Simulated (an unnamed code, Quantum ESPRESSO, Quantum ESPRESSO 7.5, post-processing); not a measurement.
## Screening and band shifts of 1T-ZrSe2, 1 layer

Wanted: polarisability and gap of 1T-ZrSe2, 1 layer against a perpendicular field.

Program: Quantum ESPRESSO 7.5. Level of theory: plane-wave DFT, LDA, GBRV ultrasoft pseudopotentials (geometry and cross-check by the unnamed code with PAW datasets; geometry under PBE). Results are calculated unless marked as measured.

Most raw output is cut from this account.

## Step 1: Set-up

The cell holds 3 atoms: 2 Se and 1 Zr. Cell: a = 3.800 Å, b = 3.800 Å, c = 20.463 Å, α = 90.0°, β = 90.0°, γ = 120.0°. It derives from ZrSe2. Vacuum lies along c.

## Step 2: Relaxation with the unnamed code

The geometry comes first, from a plane-wave PAW code, so that the later runs on this slab share one structure.

Contents of input.yaml:

```yaml
crystal:
  lattice:
    - [3.8, 0.0, 0.0]
    - [-1.9, 3.2908965344, 0.0]
    - [0.0, 0.0, 20.4633461662]
  atoms:
    - { symbol: Se, position: [0.6666666667, 0.3333333333, 0.4153768368] }
    - { symbol: Zr, position: [0.0, 0.0, 0.5] }
    - { symbol: Se, position: [0.3333333333, 0.6666666667, 0.5846231632] }
kpoints:
  mp_grid: { grid: [12, 12, 1] }
hamiltonian:
  xc: pbe
scf:
  occupations: { method: fermi_dirac, width: 0.05 }
  convergence: { dr2_threshold: 1.0e-08 }
efield:
  axis: 3
  dipole_correction: true
  ramp_position: 0.97
  ramp_width: 0.04
relax:
  f_tol: 0.01
  cell: { fix: [c, alpha, beta] }
output:
  write_potential: true
  write_density: true
  volumetric_format: npy
```

On the command line:

```console
$ dft run input.yaml --threads 4 --pin off --max-ram 8192MiB --backend cpu --events-out ev --progress --plain --runs-dir out
```

Run time: 16 s. Hardware: 4 threads of Arm Neoverse V1, shared host; peak memory 0.58 GiB; 60 s of CPU time.

Step by step:

```csv
step,energy less that of the first step (eV),largest force component (eV/Å),pressure (GPa),volume (Å³)
1,0.0000,1.3339,-1.82,255.90
2,-0.1800,0.5151,0.80,254.13
3,-0.2062,0.0523,-0.10,256.21
4,-0.2066,0.0019,-0.01,255.81
5*,-0.2065,0.0018,-0.01,255.81
```

Relaxation steps marked * repeat the geometry before them on a plane-wave basis chosen anew for their cell, so energy and pressure can jump there.

```csv
cell as run,before,after,change
a (Å),3.800,3.799,-0.0 %
b (Å),3.800,3.799,-0.0 %
```

The atoms that moved most (Å, along periodic axes as changes of fractional coordinates times the final cell, across vacuum about the mean position):

```csv
atom,dx,dy,dz,length
Se3,0.000,0.000,-0.149,0.149
Se1,0.000,0.000,0.149,0.149
```

The relaxed structure:

```cif
data_structure
_symmetry_space_group_name_H-M 'P 1'
_symmetry_Int_Tables_number 1
_cell_length_a 3.7993
_cell_length_b 3.7993
_cell_length_c 20.4633
_cell_angle_alpha 90.000
_cell_angle_beta 90.000
_cell_angle_gamma 120.000
_cell_volume 255.81
loop_
_atom_site_label
_atom_site_type_symbol
_atom_site_fract_x
_atom_site_fract_y
_atom_site_fract_z
_atom_site_occupancy
Se1 Se 0.66667 0.33333 0.42268 1
Zr2 Zr 0.00000 0.00000 0.50000 1
Se3 Se 0.33333 0.66667 0.57732 1
```

Read from the output:

| Property | Result |
| --- | --- |
| free energy | -15126.0624 eV |
| energy at zero smearing | -15126.0623 eV |
| Fermi energy | -1.085 eV |
| gap by band count | 0.5040 eV |
| symmetry operations | 6 |
| dipole along the normal | -9.72e-6 e·Å |
| vacuum level at the upper face over a Fermi level inside the gap | 5.398 eV |
| vacuum level at the lower face over a Fermi level inside the gap | 5.397 eV |

## Step 3: SCF with pw.x: no field

The zero-field run is the reference. tefield and dipfield are on already, so that all runs share k-points and boundary.

Level of this step: plane-wave DFT, LDA, GBRV ultrasoft pseudopotentials (Quantum ESPRESSO 7.5).

Contents of f0.in:

```
&control
  prefix = 'f0'
  outdir = './out'
  pseudo_dir = './pseudo'
  calculation = 'scf'
  tprnfor = .true.
  tefield = .true.
  dipfield = .true.
/
&system
  ibrav = 0
  nat = 3
  ntyp = 2
  ecutwfc = 40
  ecutrho = 200
  occupations = 'smearing'
  smearing = 'fd'
  degauss = 0.004
  edir = 3
  emaxpos = 0.97
  eopreg = 0.04
  eamp = 0.0
/
&electrons
  conv_thr = 1e-09
  mixing_beta = 0.4
  electron_maxstep = 120
  mixing_mode = 'plain'
/
ATOMIC_SPECIES
  Se  78.9710  se_lda_v1.uspp.F.UPF
  Zr  91.2240  zr_lda_v1.uspp.F.UPF
CELL_PARAMETERS angstrom
  3.79928189058860 0.00000000000000 -0.00000000000000
  -1.89964094529430 3.29027463338790 0.00000000000000
  -0.00000000000000 0.00000000000000 20.46334616620000
ATOMIC_POSITIONS crystal
  Se  0.666666666667 0.333333333333 0.422675902602
  Zr  0.000000000000 0.000000000000 0.500000076332
  Se  0.333333333333 0.666666666667 0.577324021066
K_POINTS automatic
  12 12 1 0 0 0
```

On the command line:

```console
$ OMP_NUM_THREADS=1 mpirun -n 4 pw.x -nk 4 -in f0.in > f0.out
```

Read from the output:

* free energy: -2530.0045 eV
* energy at zero smearing: -2530.0042 eV
* Fermi energy: -1.789 eV
* dipole along the normal: 0 e·Å
* valence top, on the run's zero: -1.972 eV
* conduction bottom, on the run's zero: -1.546 eV
* gap by band count: 0.4256 eV

The run needed 11 iterations to bring the estimated error under 1e-09 Ry; the largest force on any atom, held or free, is 0.53 eV/Å.

## Step 4: Potential by pp.x

plot_num = 11 writes the bare and Hartree potential. It leaves out exchange and correlation, which fade slowly, so it flattens close to the surface.

Contents of f0.pot.in:

```
&inputpp
  prefix = 'f0'
  outdir = './out'
  filplot = 'f0.pot.dat'
  plot_num = 11
/
```

On the command line:

```console
$ OMP_NUM_THREADS=1 mpirun -n 4 pp.x -in f0.pot.in > f0.pot.out
```

Read from the output:

| Item | Value |
| --- | --- |
| slope of the potential above | 1.72e-5 eV/Å |
| upper vacuum line continued to the top atoms, over the valence top | 5.839 eV |
| slope of the potential below | -1.34e-5 eV/Å |
| lower vacuum line continued to the bottom atoms, over the valence top | 5.839 eV |
| vacuum level at the upper face over the valence top of the mesh | 5.839 eV |
| vacuum level at the lower face over the valence top of the mesh | 5.839 eV |

The vacuum is flat to 0.1 meV/Å, so its level is well defined. Inside the slab the curve depends on the local part of the pseudopotentials; only the vacuum level has a meaning of its own.

## Step 5: Band structure: no field

A bands run reads the converged density and follows the path given under K_POINTS.

f0.bands.in is the input of step 3 with these lines changed:

```diff
@@ -1,7 +1,6 @@
 &control
-  prefix = 'f0'
+  prefix = 'f0.bands'
   outdir = './out'
   pseudo_dir = './pseudo'
-  calculation = 'scf'
-  tprnfor = .true.
+  calculation = 'bands'
   tefield = .true.
@@ -22,8 +21,9 @@
   eamp = 0.0
+  nbnd = 18
 /
 &electrons
-  conv_thr = 1e-09
+  conv_thr = 1e-07
   mixing_beta = 0.4
   electron_maxstep = 120
-  mixing_mode = 'plain'
+  mixing_mode = 'local-TF'
 /
@@ -40,3 +40,7 @@
   Se  0.333333333333 0.666666666667 0.577324021066
-K_POINTS automatic
-  12 12 1 0 0 0
+K_POINTS crystal_b
+4
+  0.0000000000 0.0000000000 0.0000000000 14
+  0.5000000000 0.0000000000 0.0000000000 14
+  0.3333333333 0.3333333333 0.0000000000 14
+  0.0000000000 0.0000000000 0.0000000000 1
```

On the command line:

```console
$ cp -r out/f0.save out/f0.bands.save
$ cp out/f0.xml out/f0.bands.xml
$ OMP_NUM_THREADS=1 mpirun -n 4 pw.x -nk 4 -in f0.bands.in > f0.bands.out
```

Band numbers count within the set of bands kept for display. Electronic bands along the path, in eV, zero at the highest filled level of the SCF mesh; v1 is the highest filled band, c1 the lowest empty one:

```csv
point,v4,v3,v2,v1,c1,c2,c3,c4
Γ,-2.48,-1.13,0.00,0.00,1.05,1.05,1.63,4.40
halfway,-2.51,-2.31,-0.96,-0.78,0.79,2.15,2.40,3.62
M,-2.52,-2.42,-1.48,-1.05,0.43,2.52,2.86,4.74
halfway,-2.46,-2.35,-2.05,-1.56,1.19,2.50,2.60,4.12
K,-3.43,-2.08,-2.08,-1.97,1.77,2.36,2.36,4.36
halfway,-2.80,-2.09,-1.71,-0.80,1.34,1.74,2.68,3.71
Γ,-2.48,-1.13,0.00,0.00,1.05,1.05,1.63,4.40
```

Along this path the valence top lies at Γ and the conduction bottom at M.

## Step 6: SCF with pw.x: field 0.1 V/Å

eamp is the field in Hartree atomic units (1 a.u. = 51.42 V/Å). With dipfield on, it is the field in the vacuum beside an isolated sheet. The run starts from the density of the one before.

f1.in is the input of step 3 with these lines changed:

```diff
@@ -1,3 +1,3 @@
 &control
-  prefix = 'f0'
+  prefix = 'f1'
   outdir = './out'
@@ -21,3 +21,3 @@
   eopreg = 0.04
-  eamp = 0.0
+  eamp = 0.00194469
 /
@@ -28,2 +28,3 @@
   mixing_mode = 'plain'
+  startingpot = 'file'
 /
```

On the command line:

```console
$ cp -r out/f0.save out/f1.save
$ OMP_NUM_THREADS=1 mpirun -n 4 pw.x -nk 4 -in f1.in > f1.out
```

Numbers from this step:

```
free energy                          : -2530.0063 eV
energy at zero smearing              : -2530.0060 eV
Fermi energy                         : -1.774 eV
dipole along the normal              : 0.03612 e·Å
valence top, on the run's zero       : -1.957 eV
conduction bottom, on the run's zero : -1.532 eV
gap by band count                    : 0.4257 eV
```

The dipole goes from 0.0000 to 0.0361 e Å, 0.3612 e Å per V/Å.

## Step 7: Potential by pp.x

Contents of f1.pot.in:

```
&inputpp
  prefix = 'f1'
  outdir = './out'
  filplot = 'f1.pot.dat'
  plot_num = 11
/
```

On the command line:

```console
$ OMP_NUM_THREADS=1 mpirun -n 4 pp.x -in f1.pot.in > f1.pot.out
```

Numbers from this step:

| Quantity | Value |
| --- | --- |
| slope of the potential above | 0.1000 eV/Å |
| upper vacuum line continued to the top atoms, over the valence top | 5.737 eV |
| slope of the potential below | 0.09998 eV/Å |
| lower vacuum line continued to the bottom atoms, over the valence top | 5.943 eV |

The slope in the vacuum is 0.100 eV/Å for an applied 0.10 V/Å, as it should be.

## Step 8: SCF with pw.x: field 0.2 V/Å

f2.in is the input of step 6 with these lines changed:

```diff
@@ -1,3 +1,3 @@
 &control
-  prefix = 'f1'
+  prefix = 'f2'
   outdir = './out'
@@ -21,3 +21,3 @@
   eopreg = 0.04
-  eamp = 0.00194469
+  eamp = 0.00388938
 /
```

On the command line:

```console
$ cp -r out/f0.save out/f2.save
$ OMP_NUM_THREADS=1 mpirun -n 4 pw.x -nk 4 -in f2.in > f2.out
```

Read from the output:

```
free energy                          : -2530.0117 eV
energy at zero smearing              : -2530.0114 eV
Fermi energy                         : -1.760 eV
dipole along the normal              : 0.07233 e·Å
valence top, on the run's zero       : -1.943 eV
conduction bottom, on the run's zero : -1.518 eV
gap by band count                    : 0.4258 eV
```

The dipole goes from 0.0000 to 0.0723 e Å, 0.3616 e Å per V/Å.

## Step 9: Electrostatic potential

Contents of f2.pot.in:

```
&inputpp
  prefix = 'f2'
  outdir = './out'
  filplot = 'f2.pot.dat'
  plot_num = 11
/
```

On the command line:

```console
$ OMP_NUM_THREADS=1 mpirun -n 4 pp.x -in f2.pot.in > f2.pot.out
```

This step gave:

| Property | Result |
| --- | --- |
| slope of the potential above | 0.2000 eV/Å |
| upper vacuum line continued to the top atoms, over the valence top | 5.635 eV |
| slope of the potential below | 0.2000 eV/Å |
| lower vacuum line continued to the bottom atoms, over the valence top | 6.049 eV |

The slope in the vacuum is 0.200 eV/Å for an applied 0.20 V/Å, as it should be.

## Step 10: Bands along a path: field 0.2 V/Å

f2.bands.in is the input of step 5 with these lines changed:

```diff
@@ -1,3 +1,3 @@
 &control
-  prefix = 'f0.bands'
+  prefix = 'f2.bands'
   outdir = './out'
@@ -20,3 +20,3 @@
   eopreg = 0.04
-  eamp = 0.0
+  eamp = 0.00388938
   nbnd = 18
```

On the command line:

```console
$ cp -r out/f2.save out/f2.bands.save
$ cp out/f2.xml out/f2.bands.xml
$ OMP_NUM_THREADS=1 mpirun -n 4 pw.x -nk 4 -in f2.bands.in > f2.bands.out
```

Band numbers count within the set of bands kept for display. Electronic bands along the path, in eV, zero at the highest filled level of the SCF mesh; v1 is the highest filled band, c1 the lowest empty one:

```csv
point,v4,v3,v2,v1,c1,c2,c3,c4
Γ,-2.48,-1.13,0.00,0.00,1.05,1.05,1.63,4.33
halfway,-2.51,-2.31,-0.96,-0.78,0.79,2.15,2.40,3.61
M,-2.52,-2.42,-1.48,-1.05,0.43,2.52,2.86,4.74
halfway,-2.47,-2.34,-2.05,-1.56,1.19,2.50,2.60,4.12
K,-3.42,-2.11,-2.06,-1.97,1.77,2.36,2.36,4.35
halfway,-2.80,-2.10,-1.71,-0.80,1.34,1.74,2.68,3.71
Γ,-2.48,-1.13,0.00,0.00,1.05,1.05,1.63,4.33
```

Upper empty bands that drop with the field can be states of the vacuum, held by the sawtooth; they depend on the cell's width.

Along this path the valence top lies at Γ and the conduction bottom at M.

## Step 11: Self-consistent run: field 0.3 V/Å

f3.in is the input of step 8 with these lines changed:

```diff
@@ -1,3 +1,3 @@
 &control
-  prefix = 'f2'
+  prefix = 'f3'
   outdir = './out'
@@ -21,3 +21,3 @@
   eopreg = 0.04
-  eamp = 0.00388938
+  eamp = 0.00583407
 /
```

On the command line:

```console
$ cp -r out/f0.save out/f3.save
$ OMP_NUM_THREADS=1 mpirun -n 4 pw.x -nk 4 -in f3.in > f3.out
```

Read from the output:

| Property | Result |
| --- | --- |
| free energy | -2530.0207 eV |
| energy at zero smearing | -2530.0205 eV |
| Fermi energy | -1.747 eV |
| dipole along the normal | 0.1084 e·Å |
| valence top, on the run's zero | -1.930 eV |
| conduction bottom, on the run's zero | -1.504 eV |
| gap by band count | 0.4260 eV |

The dipole goes from 0.0000 to 0.1084 e Å, 0.3614 e Å per V/Å.

## Step 12: Potential by pp.x

Contents of f3.pot.in:

```
&inputpp
  prefix = 'f3'
  outdir = './out'
  filplot = 'f3.pot.dat'
  plot_num = 11
/
```

On the command line:

```console
$ OMP_NUM_THREADS=1 mpirun -n 4 pp.x -in f3.pot.in > f3.pot.out
```

Numbers from this step:

```
slope of the potential above                                          : 0.3000 eV/Å
upper vacuum line continued to the top atoms, over the valence top    : 5.535 eV
slope of the potential below                                          : 0.3000 eV/Å
lower vacuum line continued to the bottom atoms, over the valence top : 6.155 eV
```

The slope in the vacuum is 0.300 eV/Å for an applied 0.30 V/Å, as it should be.

Each curve counts from the valence top of its own run.

The potential energy (potential at 0 V/Å) oscillates, so the rows of the table below give means over windows of 1 Å about each position, cut where the curve ends. Its maxima inside the range that stand out by 2 % of the span (Å: eV): 9.3: -4.69, 11.1: -4.69. Its minima: 8.6: -11.1, 10.2: -18.6, 11.8: -11.1.

The runs together. Potential energy against z; means over each step:

```csv
z (Å),potential at 0 V/Å (eV),potential at 0.1 V/Å (eV),potential at 0.2 V/Å (eV),potential at 0.3 V/Å (eV)
0,5.84,5.19,4.53,3.88
1,5.84,5.18,4.52,3.86
2,5.84,5.28,4.72,4.16
3,5.84,5.38,4.92,4.46
4,5.84,5.48,5.12,4.76
5,5.84,5.58,5.32,5.06
6,5.82,5.66,5.50,5.34
7,5.43,5.36,5.29,5.21
8,-1.23,-1.25,-1.27,-1.29
9,-8.11,-8.11,-8.12,-8.13
10,-13.8,-13.9,-13.9,-13.9
11,-7.86,-7.86,-7.85,-7.85
12,-7.46,-7.45,-7.44,-7.43
13,4.16,4.21,4.25,4.29
14,5.76,5.88,6.00,6.12
15,5.84,6.05,6.27,6.49
16,5.84,6.16,6.47,6.79
17,5.84,6.26,6.67,7.09
18,5.84,6.36,6.87,7.39
19,5.84,6.46,7.07,7.69
20,5.84,6.27,6.70,7.14
```

## Step 13: Band structure: field 0.3 V/Å

f3.bands.in is the input of step 10 with these lines changed:

```diff
@@ -1,3 +1,3 @@
 &control
-  prefix = 'f2.bands'
+  prefix = 'f3.bands'
   outdir = './out'
@@ -20,3 +20,3 @@
   eopreg = 0.04
-  eamp = 0.00388938
+  eamp = 0.00583407
   nbnd = 18
```

On the command line:

```console
$ cp -r out/f3.save out/f3.bands.save
$ cp out/f3.xml out/f3.bands.xml
$ OMP_NUM_THREADS=1 mpirun -n 4 pw.x -nk 4 -in f3.bands.in > f3.bands.out
```

Band numbers count within the set of bands kept for display. Electronic bands along the path, in eV, zero at the highest filled level of the SCF mesh; v1 is the highest filled band, c1 the lowest empty one:

```csv
point,v4,v3,v2,v1,c1,c2,c3,c4
Γ,-2.48,-1.13,0.00,0.00,1.05,1.05,1.63,4.18
halfway,-2.51,-2.31,-0.96,-0.78,0.79,2.15,2.40,3.61
M,-2.52,-2.42,-1.48,-1.05,0.43,2.52,2.86,4.74
halfway,-2.47,-2.34,-2.05,-1.56,1.19,2.50,2.60,4.12
K,-3.41,-2.12,-2.05,-1.97,1.77,2.36,2.36,4.34
halfway,-2.80,-2.10,-1.71,-0.80,1.34,1.74,2.68,3.71
Γ,-2.48,-1.13,0.00,0.00,1.05,1.05,1.63,4.18
```

Upper empty bands that drop with the field can be states of the vacuum, held by the sawtooth; they depend on the cell's width.

Along this path the valence top lies at Γ and the conduction bottom at M.

## Step 14: Density by pp.x

plot_num = 0 writes the valence density.

Contents of f0.rho.in:

```
&inputpp
  prefix = 'f0'
  outdir = './out'
  filplot = 'f0.rho.dat'
  plot_num = 0
/
```

On the command line:

```console
$ OMP_NUM_THREADS=1 mpirun -n 4 pp.x -in f0.rho.in > f0.rho.out
```

Read from the output:

| Property | Result |
| --- | --- |
| electrons by integration | 24.00 e |

Mean over planes. Table of valence density, planar mean by z:

z (Å), valence density, planar mean (e/Å³) and a bar:
```
      5.0      0.000 
      5.5      0.000 
      6.0      0.001 
      6.5      0.003 
      7.0      0.015 #
      7.5      0.065 ###
      8.0      0.204 #########
      8.5      0.286 #############
      9.0      0.306 ##############
      9.5      0.389 #################
     10.0      0.675 ##############################
     10.5      0.671 ##############################
     11.0      0.372 #################
     11.5      0.304 ##############
     12.0      0.277 ############
     12.5      0.193 #########
     13.0      0.059 ###
     13.5      0.013 #
     14.0      0.003 
     14.5      0.001 
     15.0      0.000 
     15.5      0.000
```

Valence density in the ca plane at fractional y = 0.000, with atoms of Zr within 0.2 Å of it. It is the smooth field of the valence electrons, not physical close to the nuclei.

Values in e/Å³, 6 rows by 16 columns, each cell a mean:
```
0.0 0.0 0.0 0.0 0.0 0.0 0.0 0.1 2.2 2.1 0.1 0.0 0.0 0.0 0.0 0.0
0.0 0.0 0.0 0.0 0.0 0.0 0.1 0.2 0.4 0.4 0.2 0.1 0.0 0.0 0.0 0.0
0.0 0.0 0.0 0.0 0.0 0.0 0.1 0.3 0.2 0.2 0.3 0.1 0.0 0.0 0.0 0.0
0.0 0.0 0.0 0.0 0.0 0.0 0.1 0.3 0.2 0.2 0.3 0.1 0.0 0.0 0.0 0.0
0.0 0.0 0.0 0.0 0.0 0.0 0.1 0.2 0.9 0.8 0.2 0.0 0.0 0.0 0.0 0.0
0.0 0.0 0.0 0.0 0.0 0.0 0.0 0.1 2.1 2.1 0.1 0.0 0.0 0.0 0.0 0.0
```
Columns run along c (16.0 Å, from fractional 0.07 to 0.85 of the cell), rows up along a (3.8 Å). Atoms in or near the plane, at fractional coordinates: Zr at (0.50, 0.00).

The density integrates to 24.000 electrons, as the 24 of the input ask.

## Step 15: Density by pp.x

Contents of f2.rho.in:

```
&inputpp
  prefix = 'f2'
  outdir = './out'
  filplot = 'f2.rho.dat'
  plot_num = 0
/
```

On the command line:

```console
$ OMP_NUM_THREADS=1 mpirun -n 4 pp.x -in f2.rho.in > f2.rho.out
```

## Step 16: Charge moved by a field of 0.2 V/Å

Numbers from this step:

- largest charge moved across a plane: 0.001091 e/Å²
- dipole step: -1.047 eV

The planar mean by z:

```csv
z (Å),planar mean (e/Å³)
3.0,6.5e-8
3.5,2.0e-7
4.0,6.5e-7
4.5,2.1e-6
5.0,6.6e-6
5.5,2.1e-5
6.0,6.2e-5
6.5,1.7e-4
7.0,4.0e-4
7.5,6.9e-4
8.0,5.6e-4
8.5,1.8e-4
9.0,1.0e-4
9.5,-7.6e-5
10.0,-7.1e-5
10.5,8.8e-5
11.0,5.0e-5
11.5,-9.8e-5
12.0,-2.0e-4
12.5,-6.1e-4
13.0,-6.7e-4
13.5,-3.7e-4
14.0,-1.5e-4
14.5,-5.2e-5
15.0,-1.6e-5
15.5,-4.9e-6
16.0,-1.4e-6
16.5,-4.1e-7
17.0,-1.2e-7
17.5,-3.4e-8
```

Table of running integral, electrons below z by z:

```csv
z (Å),"running integral, electrons below z (e/Å²)"
3.5,1.0e-7
4.0,3.2e-7
4.5,1.0e-6
5.0,3.2e-6
5.5,1.0e-5
6.0,3.2e-5
6.5,9.3e-5
7.0,2.4e-4
7.5,5.3e-4
8.0,8.7e-4
8.5,0.00101
9.0,0.00107
9.5,0.00108
10.0,0.00102
10.5,0.00104
11.0,0.00109
11.5,0.00105
12.0,9.8e-4
12.5,7.7e-4
13.0,4.2e-4
13.5,1.7e-4
14.0,6.1e-5
14.5,1.9e-5
15.0,5.8e-6
15.5,1.7e-6
16.0,4.9e-7
16.5,1.4e-7
17.0,4.0e-8
```

[end of part 1 of 2]

[Logs are printed without paths, hosts, clocks, repeated set-up lines and the standing remarks that a program may print on its own settings, such as how far it seeks lower states.]

[Hosts, paths, dates, database ids (printed as entryN), source tags and the programs' standing remarks are cut or masked in the printed files.]

[Maps of the electrostatic potential energy from the unnamed code leave out the sawtooth potential of an applied field or a dipole correction, so their vacuum need not be flat; planar profiles and work functions include it.]
